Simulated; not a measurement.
Records of electronic-structure calculations. Some values are withheld and marked by numbers in brackets.

## The perfect V wire along [100], 24 atoms a period

The cell holds 24 atoms: 24 V. Its edges and angles: a = 15.770 Å, b = 15.770 Å, c = 2.928 Å, α = 90.0°, β = 90.0°, γ = 90.0°. Vacuum lies along a and b. The structure's axis is c.

```yaml
method: DFT PBE, plane waves, PAW; relaxation of a wire's period; PAW set soft_1 (and 1 further level or step)
program: unnamed code
settings_of_one_run: cutoff 420 eV, 1×1×27 k-mesh, Fermi-Dirac occupations, smearing width 0.05 eV, PAW set soft 1
cost: 2 runs, 17 min in all on 4 threads of Intel Xeon Platinum 8259CL at 2.50GHz (Skylake/Cascade Lake), shared host (the runs of this entry)
notes: This run has no spin polarisation, although V can carry a moment. Values taken over the cell’s volume include its vacuum.
cell_length_pbe: 2.928 Å
ballistic_conductance_by_band_crossings_a_lower_bound_pbe: [1]
```

Fill in the bracketed values.

[1] ballistic conductance by band crossings, a lower bound, PBE (V wire along [100], 24 atoms a period): 19 G₀. Under PBE the cell's length is 2.93 Å, and the bands cross the Fermi level 19 times between Γ and Z, which gives a perfect wire at least 19 G₀ (opposite crossings within one step of the path cancel in such a count).

[Logs are printed without paths, hosts, clocks, repeated set-up lines and the standing remarks that a program may print on its own settings, such as how far it seeks lower states.]

[Hosts, paths, dates, database ids (printed as entryN), source tags and the programs' standing remarks are cut or masked in the printed files.]
